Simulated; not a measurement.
## Simulated STM of 1T-HgI2, 2 layers, AB

The cell holds 6 atoms: 4 I and 2 Hg. Cell: a = 4.202 Å, b = 4.202 Å, c = 27.041 Å, α = 90.0°, β = 90.0°, γ = 120.0°. Vacuum lies along c.

* method: plane-wave DFT, LDA, built-in PAW; Tersoff-Hamann images (and 2 further levels or steps)
* program: unnamed code
* settings of one run: cutoff 420 eV, 18×18×1 k-mesh, smearing width 0.05 eV, surface 1T-HgI2, 2 layers, AB, biases (-1, -1.5, -2.5, 1, 1.5, 2.5) V, heights (3, 5) Å
* cost: 4 runs, 12 min in all on 2 threads of Arm Neoverse N1, shared host (the runs of this entry)
* notes: The program’s warnings: xc potential rough in thin density. Spin-orbit coupling is left out, which matters for the bands of elements this heavy.
* filled states, sample bias -1 V, setpoint the mean density at 3 Å: corrugation 0.81 Å, highest over I
* filled states, sample bias -1 V, setpoint the mean density at 5 Å: corrugation 0.31 Å, highest over I
* filled states, sample bias -1.5 V, setpoint the mean density at 3 Å: corrugation 0.74 Å, highest over I
* filled states, sample bias -1.5 V, setpoint the mean density at 5 Å: corrugation 0.31 Å, highest over I
* filled states, sample bias -2.5 V, setpoint the mean density at 3 Å: corrugation 0.62 Å, highest over I
* filled states, sample bias -2.5 V, setpoint the mean density at 5 Å: corrugation 0.23 Å, highest over I
* empty states, sample bias +1 V, setpoint the mean density at 3 Å: corrugation 0.39 Å, highest 2.4 Å off the nearest upper atom (I)
* empty states, sample bias +1 V, setpoint the mean density at 5 Å: corrugation 0.39 Å, highest 2.4 Å off the nearest upper atom (I)
* empty states, sample bias +1.5 V, setpoint the mean density at 3 Å: corrugation 0.21 Å, highest over I
* empty states, sample bias +1.5 V, setpoint the mean density at 5 Å: corrugation 0.092 Å, highest 2.4 Å off the nearest upper atom (I)
* empty states, sample bias +2.5 V, setpoint the mean density at 3 Å: corrugation 0.34 Å, highest over I
* empty states, sample bias +2.5 V, setpoint the mean density at 5 Å: corrugation 0.091 Å, highest over I

The bright spots lie over I in the filled states and over a site between the upper atoms or, by bias and height, over I in the empty states, with corrugations from 0.091 to 0.81 Å. Between 3 and 5 Å the density falls as exp(−2κz) with κ from 1.09 to 1.45 Å⁻¹, so the current drops by a factor of 8.9 to 18 per ångström.

[Hosts, paths, dates, database ids (printed as entryN), source tags and the programs' standing remarks are cut or masked in the printed files.]
